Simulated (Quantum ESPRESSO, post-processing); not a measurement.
# BaO, rock salt type, strained in the (001) plane: a series in biaxial strain in the plane, part 6 of 6

What law, if any, do the results for BaO, rock salt type, strained in the (001) plane follow against biaxial strain in the plane?

Quantum ESPRESSO 7.5; plane-wave DFT, PBE, PseudoDojo norm-conserving pseudopotentials.

So far. Step 9 (Relaxing cell and ions, 3 %):  The last row is no step: it is a fresh SCF in the final cell with a new plane-wave basis, +0 meV from the row before.

**12. Variable-cell relaxation, 4 %**

m8.relax.in

```
&control
  prefix = 'm8.relax'
  outdir = './out'
  pseudo_dir = './pseudo'
  nstep = 40
  forc_conv_thr = 0.001
  calculation = 'vc-relax'
/
&system
  ibrav = 0
  nat = 4
  ntyp = 2
  ecutwfc = 90
  ecutrho = 360
  occupations = 'fixed'
/
&electrons
  conv_thr = 1e-10
  mixing_beta = 0.6
  electron_maxstep = 120
/
&ions
/
&cell
  cell_dofree = 'z'
  press_conv_thr = 0.3
/
ATOMIC_SPECIES
  Ba  137.3270  Ba.dojo-sr-pbe-0.4.1-standard.upf
  O   15.9990  O.dojo-sr-pbe-0.4.1-standard.upf
CELL_PARAMETERS angstrom
  4.11147983480000 0.00000000000000 0.00000000000000
  0.00000000000000 4.11147983480000 0.00000000000000
  0.00000000000000 0.00000000000000 5.59086671700000
ATOMIC_POSITIONS crystal
  Ba  0.000000000000 0.000000000000 0.000000000000
  O   0.500000000000 0.500000000000 0.000000000000
  Ba  0.500000000000 0.500000000000 0.500000000000
  O   0.000000000000 0.000000000000 0.500000000000
K_POINTS automatic
  6 6 6 0 0 0
```

Launch:

```sh
> OMP_NUM_THREADS=1 mpirun -n 4 pw.x -nk 4 -in m8.relax.in > m8.relax.out
```

Output:

```text
[banner, memory and clock lines left out]
Program PWSCF v.7.5 starts
[...]
Message from routine setup:
[...]
number of electrons       =        32.00
     number of Kohn-Sham states=           16
     kinetic-energy cutoff     =      90.0000  Ry
     charge density cutoff     =     360.0000  Ry
[...]
number of k points=    40
[...]
Dense  grid:    73611 G-vectors     FFT dimensions: (  48,  48,  64)
[...]
Starting wfcs are   18 randomized atomic wfcs
[...]
estimated scf accuracy    <       1.68942955 Ry
[...]
estimated scf accuracy    <       4.90652308 Ry
[...]
estimated scf accuracy    <       0.02113985 Ry
[...]
estimated scf accuracy    <       0.01450374 Ry
[...]
estimated scf accuracy    <       0.00277416 Ry
[...]
estimated scf accuracy    <       0.00060976 Ry
[...]
estimated scf accuracy    <       0.00011798 Ry
[...]
estimated scf accuracy    <       0.00003646 Ry
[...]
estimated scf accuracy    <       0.00000071 Ry
[...]
estimated scf accuracy    <       0.00000001 Ry
[...]
estimated scf accuracy    <          7.0E-09 Ry
[...]
estimated scf accuracy    <       0.00000002 Ry
[...]
estimated scf accuracy    <          1.5E-09 Ry
[...]
estimated scf accuracy    <          1.1E-10 Ry
[...]
highest occupied level (ev):     7.4464
!    total energy              =    -178.91257263 Ry
     estimated scf accuracy    <          4.5E-14 Ry
[...]
one-electron contribution =     -27.37519549 Ry
     hartree contribution      =      30.99174061 Ry
     xc contribution           =     -43.48876621 Ry
     ewald contribution        =    -139.04035153 Ry
     convergence has been achieved in  15 iterations
[...]
Total force =     0.000000     Total SCF correction =     0.000000
[...]
estimated scf accuracy    <       0.00001191 Ry
[...]
estimated scf accuracy    <       0.00000137 Ry
[...]
estimated scf accuracy    <       0.00000037 Ry
[...]
estimated scf accuracy    <       0.00000002 Ry
[...]
estimated scf accuracy    <          7.7E-09 Ry
[...]
highest occupied level (ev):     7.5314
!    total energy              =    -178.91322454 Ry
     estimated scf accuracy    <          7.0E-11 Ry
[...]
one-electron contribution =     -27.05956730 Ry
     hartree contribution      =      30.91376087 Ry
     xc contribution           =     -43.49980324 Ry
     ewald contribution        =    -139.26761488 Ry
     convergence has been achieved in   6 iterations
[...]
Total force =     0.000000     Total SCF correction =     0.000000
[...]
WARNING: bfgs curvature condition failed, Theta= 0.973
[...]
estimated scf accuracy    <       0.00001453 Ry
[...]
estimated scf accuracy    <       0.00000150 Ry
[...]
estimated scf accuracy    <       0.00000013 Ry
[...]
estimated scf accuracy    <       0.00000005 Ry
[...]
estimated scf accuracy    <       0.00000004 Ry
[...]
estimated scf accuracy    <          3.7E-10 Ry
[...]
estimated scf accuracy    <          1.2E-09 Ry
[...]
estimated scf accuracy    <          2.2E-10 Ry
[...]
estimated scf accuracy    <          3.4E-11 Ry
[...]
highest occupied level (ev):     7.6271
!    total energy              =    -178.91378864 Ry
     estimated scf accuracy    <          9.6E-13 Ry
[...]
one-electron contribution =     -26.71555896 Ry
     hartree contribution      =      30.83072522 Ry
     xc contribution           =     -43.51230951 Ry
     ewald contribution        =    -139.51664539 Ry
     convergence has been achieved in  10 iterations
[...]
Total force =     0.000000     Total SCF correction =     0.000000
[...]
estimated scf accuracy    <       0.00003239 Ry
[...]
estimated scf accuracy    <       0.00000341 Ry
[...]
estimated scf accuracy    <       0.00000005 Ry
[...]
estimated scf accuracy    <       0.00000005 Ry
[...]
estimated scf accuracy    <       0.00000002 Ry
[...]
estimated scf accuracy    <          1.4E-09 Ry
[...]
estimated scf accuracy    <          5.0E-10 Ry
[...]
estimated scf accuracy    <          4.4E-11 Ry
[...]
estimated scf accuracy    <          3.4E-12 Ry
[...]
estimated scf accuracy    <          4.8E-12 Ry
[...]
estimated scf accuracy    <          1.9E-12 Ry
[...]
highest occupied level (ev):     7.7748
!    total energy              =    -178.91430523 Ry
     estimated scf accuracy    <          8.1E-13 Ry
[...]
one-electron contribution =     -26.20605407 Ry
     hartree contribution      =      30.71181062 Ry
     xc contribution           =     -43.53184453 Ry
     ewald contribution        =    -139.88821724 Ry
     convergence has been achieved in  12 iterations
[...]
Total force =     0.000000     Total SCF correction =     0.000000
[...]
estimated scf accuracy    <       0.00001837 Ry
[...]
estimated scf accuracy    <       0.00000185 Ry
[...]
estimated scf accuracy    <       0.00000004 Ry
[...]
estimated scf accuracy    <       0.00000002 Ry
[...]
estimated scf accuracy    <          1.0E-09 Ry
[...]
estimated scf accuracy    <          4.3E-11 Ry
[...]
estimated scf accuracy    <          3.0E-11 Ry
[...]
estimated scf accuracy    <          2.3E-12 Ry
[...]
estimated scf accuracy    <          1.5E-12 Ry
[...]
highest occupied level (ev):     7.8871
!    total energy              =    -178.91440748 Ry
     estimated scf accuracy    <          3.2E-13 Ry
[...]
one-electron contribution =     -25.83553434 Ry
     hartree contribution      =      30.62859335 Ry
     xc contribution           =     -43.54686951 Ry
     ewald contribution        =    -140.16059699 Ry
     convergence has been achieved in  10 iterations
[...]
Total force =     0.000000     Total SCF correction =     0.000000
[...]
estimated scf accuracy    <       0.00000017 Ry
[...]
estimated scf accuracy    <       0.00000002 Ry
[...]
estimated scf accuracy    <          8.8E-10 Ry
[...]
estimated scf accuracy    <          2.0E-10 Ry
[...]
estimated scf accuracy    <          2.1E-11 Ry
[...]
estimated scf accuracy    <          1.6E-12 Ry
[...]
highest occupied level (ev):     7.8760
!    total energy              =    -178.91440861 Ry
     estimated scf accuracy    <          4.3E-13 Ry
[...]
one-electron contribution =     -25.87133011 Ry
     hartree contribution      =      30.63650843 Ry
     xc contribution           =     -43.54538652 Ry
     ewald contribution        =    -140.13420041 Ry
     convergence has been achieved in   7 iterations
[...]
Total force =     0.000000     Total SCF correction =     0.000000
[...]
number of electrons       =        32.00
     number of Kohn-Sham states=           16
     kinetic-energy cutoff     =      90.0000  Ry
     charge density cutoff     =     360.0000  Ry
[...]
number of k points=    40
[...]
Dense  grid:    71723 G-vectors     FFT dimensions: (  48,  48,  64)
[...]
Starting wfcs are   18 randomized atomic wfcs
[...]
estimated scf accuracy    <       1.47339905 Ry
[...]
estimated scf accuracy    <       3.48100483 Ry
[...]
estimated scf accuracy    <       0.02167318 Ry
[...]
estimated scf accuracy    <       0.00358662 Ry
[...]
estimated scf accuracy    <       0.00112113 Ry
[...]
estimated scf accuracy    <       0.00003115 Ry
[...]
estimated scf accuracy    <       0.00000465 Ry
[...]
estimated scf accuracy    <       0.00000060 Ry
[...]
estimated scf accuracy    <          6.8E-09 Ry
[...]
estimated scf accuracy    <       0.00000004 Ry
[...]
estimated scf accuracy    <       0.00000004 Ry
[...]
estimated scf accuracy    <          5.6E-10 Ry
[...]
estimated scf accuracy    <          6.9E-11 Ry
[...]
estimated scf accuracy    <          9.9E-12 Ry
[...]
estimated scf accuracy    <          5.1E-12 Ry
[...]
highest occupied level (ev):     7.8760
!    total energy              =    -178.91440782 Ry
     estimated scf accuracy    <          4.3E-14 Ry
[...]
one-electron contribution =     -25.87133194 Ry
     hartree contribution      =      30.63650704 Ry
     xc contribution           =     -43.54538250 Ry
     ewald contribution        =    -140.13420041 Ry
     convergence has been achieved in  16 iterations
[...]
Total force =     0.000000     Total SCF correction =     0.000000
[...]
```

It took 2.8 min on 4 MPI ranks of Arm Neoverse V1, shared host; peak memory 0.49 GiB.

The steps of the relaxation:

```tsv
step	energy less that of the first step (eV)	largest force (eV/Å)	volume (Å³)
1	0.0000	0.0000	94.51
2	-0.0089	0.0000	94.01
3	-0.0165	0.0000	93.46
4	-0.0236	0.0000	92.63
5	-0.0250	0.0000	92.02
6	-0.0250	0.0000	92.08
7	-0.0250	0.0000	92.08
```

```tsv
conventional cell, symmetrised	before	after	change
a (Å)	4.111	4.111	+0.0 %
b (Å)	4.111	4.111	+0.0 %
c (Å)	5.591	5.447	-2.6 %
volume (Å³/atom)	23.63	23.02	-2.6 %
```

 The last row is no step: it is a fresh SCF in the final cell with a new plane-wave basis, +0 meV from the row before.

This step gave:

* free energy: -2434.2545 eV
* valence top, on the run's zero: 7.876 eV

**13. Ground state, 4 %**

m8.scf.in

```
&control
  prefix = 'm8.scf'
  outdir = './out'
  pseudo_dir = './pseudo'
  calculation = 'scf'
  tprnfor = .true.
/
&system
  ibrav = 0
  nat = 4
  ntyp = 2
  ecutwfc = 72
  ecutrho = 288
  occupations = 'fixed'
  nbnd = 20
/
&electrons
  conv_thr = 1e-09
  mixing_beta = 0.6
  electron_maxstep = 120
/
ATOMIC_SPECIES
  Ba  137.3270  Ba.dojo-sr-pbe-0.4.1-standard.upf
  O   15.9990  O.dojo-sr-pbe-0.4.1-standard.upf
CELL_PARAMETERS angstrom
  4.11147983500000 0.00000000000000 0.00000000000000
  0.00000000000000 4.11147983500000 0.00000000000000
  0.00000000000000 0.00000000000000 5.44738502300000
ATOMIC_POSITIONS crystal
  Ba  0.000000000000 0.000000000000 0.000000000000
  O   0.500000000000 0.500000000000 0.000000000000
  Ba  0.500000000000 0.500000000000 0.500000000000
  O   0.000000000000 0.000000000000 0.500000000000
K_POINTS automatic
  6 6 6 0 0 0
```

Launch:

```sh
> OMP_NUM_THREADS=1 mpirun -n 4 pw.x -nk 4 -in m8.scf.in > m8.scf.out
```

Output:

```text
[banner, memory and clock lines left out]
Program PWSCF v.7.5 starts
[...]
Message from routine setup:
[...]
number of electrons       =        32.00
     number of Kohn-Sham states=           20
     kinetic-energy cutoff     =      72.0000  Ry
     charge density cutoff     =     288.0000  Ry
[...]
number of k points=    40
[...]
Dense  grid:    51271 G-vectors     FFT dimensions: (  45,  45,  60)
[...]
Starting wfcs are   18 randomized atomic wfcs +    2 random wfcs
[...]
estimated scf accuracy    <       1.53034551 Ry
[...]
estimated scf accuracy    <       4.78838076 Ry
[...]
estimated scf accuracy    <       0.06038522 Ry
[...]
estimated scf accuracy    <       0.04731457 Ry
[...]
estimated scf accuracy    <       0.00596837 Ry
[...]
estimated scf accuracy    <       0.00266355 Ry
[...]
estimated scf accuracy    <       0.00037943 Ry
[...]
estimated scf accuracy    <       0.00001612 Ry
[...]
estimated scf accuracy    <       0.00006382 Ry
[...]
estimated scf accuracy    <       0.00002075 Ry
[...]
estimated scf accuracy    <       0.00000051 Ry
[...]
estimated scf accuracy    <          4.2E-09 Ry
[...]
highest occupied, lowest unoccupied level (ev):     7.8755    9.7434
!    total energy              =    -178.91306225 Ry
     estimated scf accuracy    <          5.8E-10 Ry
[...]
one-electron contribution =     -25.86973390 Ry
     hartree contribution      =      30.63524624 Ry
     xc contribution           =     -43.54437417 Ry
     ewald contribution        =    -140.13420041 Ry
     convergence has been achieved in  13 iterations
[...]
Total force =     0.000000     Total SCF correction =     0.000000
[...]
```

Run time: 28 s. Hardware: 4 MPI ranks; peak memory 0.4 GiB.

This step gave:

* free energy: -2434.2362 eV
* valence top, on the run's zero: 7.875 eV
* conduction bottom, on the run's zero: 9.743 eV
* gap by band count: 1.868 eV

**14. Complex band structure, 4 %**

m8.cbs.in

```
&inputcond
  outdir = './out'
  prefixl = 'm8.scf'
  band_file = 'm8.cbs'
  ikind = 0
  ewind = 4.0
  epsproj = 1e-05
  nz1 = 7
  energy0 = 4.5
  denergy = -0.1
/
3
  0.00000000 0.00000000 1.00000000
  0.50000000 0.00000000 1.00000000
  0.50000000 0.50000000 1.00000000
56
```

Launch:

```sh
> OMP_NUM_THREADS=1 mpirun -n 4 pwcond.x -in m8.cbs.in > m8.cbs.out
```

Output:

```text
[banner, memory and clock lines left out]
Program PWCOND v.7.5 starts
[citation notice left out]

[...]
./out/m8.scf.save/

     IMPORTANT: XC functional enforced from input :
     Exchange-correlation= PBE
                           (   1   4   3   4   0   0   0)
     Any further DFT definition will be discarded
     Please, verify this is what you really want

     Check: negative core charge=   -0.000002
     Reading collected, re-writing distributed wavefunctions

===== INPUT FILE containing the left lead =====

     GEOMETRY:

[...]
Right moving states:
   k1(2pi/a)   k2(2pi/a)   E-Ef (eV)
  -0.2834793  -0.0000000  -0.9000000
  -0.2851459  -0.0000000  -0.9000000
 Left moving states:
   k1(2pi/a)   k2(2pi/a)   E-Ef (eV)
   0.2834794   0.0000000  -0.9000000
   0.2851459  -0.0000000  -0.9000000

---  E-Ef =   -1.0000000  k =    0.5000000   0.5000000
---  ie =         56  ik =          3
 Nchannels of the left tip =            2
 Right moving states:
   k1(2pi/a)   k2(2pi/a)   E-Ef (eV)
  -0.3107875  -0.0000000  -1.0000000
  -0.3125434  -0.0000000  -1.0000000
 Left moving states:
   k1(2pi/a)   k2(2pi/a)   E-Ef (eV)
   0.3107875   0.0000000  -1.0000000
   0.3125434  -0.0000000  -1.0000000

[...]
```

Elapsed: 2.6 min, on 4 MPI ranks; peak memory 0.25 GiB; 10 min of CPU time.

K across = (0, 0) in the cell's reciprocal vectors; values within 0.0025 1/Å of each other count once, columns are sorted by size at each energy, a dash where no further value was kept. Table of Im kz of the slowest decaying states by energy, zero at the highest filled level of the SCF mesh:

```tsv
energy (eV)	decay 1 (Å⁻¹)	decay 2 (Å⁻¹)	decay 3 (Å⁻¹)
-1.00	0.528	0.919	1.17
-0.80	0.43	0.887	1.15
-0.60	0.228	0.854	1.12
-0.40	0.249	0.82	1.10
-0.20	0.052	0.292	0.386
-0.10	0.098	0.376	0.423
0.00	0.127	0.421	0.462
0.10	0.093	0.148	0.445
0.30	0.162	0.179	0.471
0.50	0.201	0.205	0.485
0.70	0.217	0.237	0.493
0.90	0.229	0.262	0.496
1.10	0.237	0.283	0.482
1.30	0.242	0.3	0.415
1.50	0.244	0.314	0.335
1.70	0.227	0.243	0.326
1.80	0.145	0.241	0.331
2.00	0.233	0.34	0.463
2.20	0.22	0.348	0.45
2.40	0.2	0.353	0.435
2.60	0.166	0.358	0.418
2.80	0.104	0.361	0.399
3.00	0.363	0.377	0.547
3.20	0.352	0.364	0.515
3.40	0.325	0.363	0.486
3.60	0.293	0.361	0.461
3.70	0.274	0.36	0.45
3.90	0.232	0.356	0.43
4.10	0.178	0.35	0.412
4.30	0.092	0.342	0.397
4.50	0.332	0.382	0.745
```

**15. The series side by side**

The series in one table, energies over the lowest:

```tsv
biaxial strain in the plane	energy (eV)	gap on the mesh (eV)	peak of the slowest decay at Γ (1/Å)	energy of that peak over the valence top (eV)	peak of the slowest decay at (1/2, 0) (1/Å)	peak of the slowest decay at (1/2, 1/2) (1/Å)
-4 %	0.1371	1.725	0.254	0.9	-	0.306
-3 %	0.0735	1.823	0.254	1.1	-	0.299
-2 %	0.0311	1.917	0.254	1.3	-	0.293
-1 %	0.0073	2.01	0.253	1.4	-	0.289
0 %	0.0000	2.101	0.252	1.5	-	0.285
1 %	0.0068	2.038	0.251	1.5	-	0.283
2 %	0.0260	1.977	0.249	1.5	-	0.281
3 %	0.0561	1.921	0.247	1.5	0.349	0.277
4 %	0.0956	1.868	0.244	1.4	0.35	0.275
```

**16. A check by hand**

Within ±2 % E = 71.5 eV × ε². With E = V M ε² for equal strain along both axes, M = 71.5/87.38 Å³ × 160.2 = 131 GPa.

**17. Outcome**

| Property | Result |
| --- | --- |
| gap on the mesh, at -4 % and at 4 % | 1.72, 1.87 eV |
| peak of the slowest decay at Γ, at -4 % and at 4 % | 0.25, 0.24 1/Å |
| energy of that peak over the valence top, at -4 % and at 4 % | 0.90, 1.40 eV |
| biaxial modulus, with c free | 131 GPa |

In words: The series holds 9 members; biaxial modulus, with c free: 131 GPa (PBE, PseudoDojo norm-conserving). From -4 % to 4 % the gap on the mesh goes from 1.72 to 1.87 eV by way of 2.10 at 0 %. Strain of either sign splits the degenerate band edges, which is one way to get a peak at zero. From -4 % to 4 % the peak of the slowest decay at Γ falls from 0.25 to 0.24 1/Å. From -4 % to 4 % the energy of that peak over the valence top goes from 0.90 to 1.40 eV by way of 1.50 at 0 %. Atoms keep their symmetric sites, so polar or tilted distortions are left out; semilocal gaps and decay constants are too small; no spin-orbit coupling; three points across.

[Logs are printed without paths, hosts, clocks, repeated set-up lines and the standing remarks that a program may print on its own settings, such as how far it seeks lower states.]

[Hosts, paths, dates, database ids (printed as entryN), source tags and the programs' standing remarks are cut or masked in the printed files.]

[Maps of the electrostatic potential energy from the unnamed code leave out the sawtooth potential of an applied field or a dipole correction, so their vacuum need not be flat; planar profiles and work functions include it.]
